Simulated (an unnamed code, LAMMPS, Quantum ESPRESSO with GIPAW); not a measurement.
# Separating shift and quadrupolar coupling in 17O MQMAS of a model amorphous phosphorus-doped silica

The model is an amorphous phosphorus-doped silica of 40 atoms, P2Si11O27, relaxed by DFT; shifts by GIPAW (PBE, against liquid water), field gradients by PAW. The triple-quantum MAS spectrum is simulated at 9.4 T (54.3 MHz, spin 5/2), sheared, with both axes in ppm so that δ_F1 = δ_iso − (10/17) δ_QIS and the centre of gravity δ_F2 = δ_iso + δ_QIS.

| ridge | atoms | δ_F1 (ppm) | δ_F2 (ppm) |
| --- | --- | --- | --- |
| 1 | 1 | 178.31 | -66.29 |
| 2 | 1 | 173.23 | -83.44 |
| 3 | 1 | 166.46 | -82.24 |
| 4 | 1 | 166.07 | -18.89 |
| 5 | 1 | 163.00 | -48.30 |
| 6 | 1 | 153.21 | -60.47 |
| 7 | 1 | 153.20 | -38.04 |
| 8 | 1 | 146.22 | 61.35 |
| 9 | 1 | 127.95 | -19.25 |
| 10 | 1 | 117.65 | -32.28 |
| 11 | 1 | 113.47 | -72.08 |
| 12 | 1 | 110.31 | -34.08 |
| 13 | 1 | 107.88 | -66.95 |
| 14 | 1 | 102.95 | -41.96 |
| 15 | 1 | 102.44 | -4.10 |
| 16 | 1 | 100.81 | -36.49 |
| 17 | 1 | 98.60 | -40.79 |
| 18 | 1 | 98.23 | 64.93 |
| 19 | 1 | 97.69 | -17.38 |
| 20 | 1 | 97.54 | -45.10 |
| 21 | 1 | 92.57 | -52.21 |
| 22 | 1 | 92.31 | -31.85 |
| 23 | 1 | 91.92 | -53.88 |
| 24 | 1 | 91.36 | -68.68 |
| 25 | 1 | 90.15 | -30.32 |
| 26 | 1 | 88.65 | -59.69 |
| 27 | 1 | 80.81 | -33.27 |

**Question.** Find δ_iso and P_Q for each ridge.

δ_iso = (17 δ_F1 + 10 δ_F2) / 27 and δ_QIS = (17/27)(δ_F2 − δ_F1) = −6000 (P_Q/ν0)² ppm, with P_Q = |C_Q| (1 + η²/3)^½.

| ridge | δ_iso (ppm) | P_Q (MHz) | surroundings in the model | mean bond (Å) | bridge angle (°) |
| --- | --- | --- | --- | --- | --- |
| 1 | 87.7 | 8.70 | bridging P-O-Si | 1.633 | 140 |
| 2 | 78.2 | 8.91 | bridging P-O-Si | 1.620 | 155 |
| 3 | 74.4 | 8.77 | bridging P-O-Si | 1.628 | 150 |
| 4 | 97.6 | 7.56 | bridging P-O-Si | 1.670 | 134 |
| 5 | 84.7 | 8.08 | bridging P-O-Si | 1.617 | 136 |
| 6 | 74.1 | 8.13 | bridging P-O-Si | 1.617 | 136 |
| 7 | 82.4 | 7.69 | bridging P-O-Si | 1.604 | 139 |
| 8 | 114.8 | 5.12 | non-bridging P-O | 1.471 | - |
| 9 | 73.4 | 6.75 | bridging Si-O-Si | 1.635 | 120 |
| 10 | 62.1 | 6.81 | bridging Si-O-Si | 1.661 | 127 |
| 11 | 44.7 | 7.57 | bridging Si-O-Si | 1.644 | 159 |
| 12 | 56.8 | 6.68 | bridging Si-O-Si | 1.644 | 130 |
| 13 | 43.1 | 7.35 | bridging Si-O-Si | 1.642 | 154 |
| 14 | 49.3 | 6.69 | bridging Si-O-Si | 1.639 | 133 |
| 15 | 63.0 | 5.74 | bridging Si-O-Si | 1.634 | 125 |
| 16 | 50.0 | 6.52 | bridging Si-O-Si | 1.620 | 151 |
| 17 | 47.0 | 6.56 | bridging Si-O-Si | 1.623 | 141 |
| 18 | 85.9 | 3.21 | non-bridging Si-O | 1.544 | - |
| 19 | 55.1 | 5.96 | bridging Si-O-Si | 1.650 | 130 |
| 20 | 44.7 | 6.64 | bridging Si-O-Si | 1.598 | 168 |
| 21 | 39.0 | 6.69 | bridging Si-O-Si | 1.612 | 165 |
| 22 | 46.3 | 6.20 | bridging Si-O-Si | 1.633 | 144 |
| 23 | 37.9 | 6.71 | bridging Si-O-Si | 1.615 | 144 |
| 24 | 32.1 | 7.03 | bridging Si-O-Si | 1.618 | 171 |
| 25 | 45.5 | 6.10 | bridging Si-O-Si | 1.633 | 133 |
| 26 | 33.7 | 6.77 | bridging Si-O-Si | 1.627 | 153 |
| 27 | 38.6 | 5.94 | bridging Si-O-Si | 1.616 | 143 |

The last columns come from the model and can't be read from the spectrum alone. Sites with P_Q over about 8 MHz are hard to excite and would be weak in a measured spectrum. By surroundings the 17O shifts are non-bridging P-O: 114.8; non-bridging Si-O: 85.9; bridging P-O-Si: 74.1 to 97.6; bridging Si-O-Si: 32.1 to 73.4 ppm. Over the 18 sites of class bridging Si-O-Si, δ_iso falls with the mean bridging angle, by 0.55 ppm for each degree (correlation -0.79). The shares of structural units belong to this one small cell, cooled at 100 K/ps, and are not those of a real glass. In tests on four oxide crystals this set-up gave field gradients 4 to 9 % above those of a second PAW code at oxygen, and 6 % below at Al in corundum. The response used a single k-point, (¼, ¼, ¼). In tests on three oxide cells of about 25 atoms that left errors of 1 to 3.5 ppm on Si and Al, under 1 ppm on B, Li and H and 5 to 12 ppm on O (r.m.s., against a shifted 2×2×2 mesh); other nuclei were not tested. Spans missed by up to 10 ppm on Si and Al and by tens of ppm on O, so none are given for anions. The reference line of 17O has a scatter of 5.0 ppm. With no modifier, H or F in the cell, an oxygen on one silicon alone is a defect left by the quench.

Measured cost of this study's runs, whether or not they are used above (PBE, Si11P2O27, 40 atoms), on shared hosts:

| program | run | k-mesh | cutoff | hardware | wall time |
| --- | --- | --- | --- | --- | --- |
| unnamed code | SCF and fields at the nuclei | 2×2×2 | 420 eV | 4 threads of Arm Neoverse V1 | 22 s |

Each time is that of one step. Some steps read the files of earlier runs, which need not all be listed here.

[Hosts, paths, dates, database ids (printed as entryN), source tags and the programs' standing remarks are cut or masked in the printed files.]

[Where a shifted k mesh is named, it is that of the shielding runs; field gradients and relaxations by the unnamed code can have run on the unshifted mesh.]

[This study's Quantum ESPRESSO runs used a patched development version (8.0dev).]
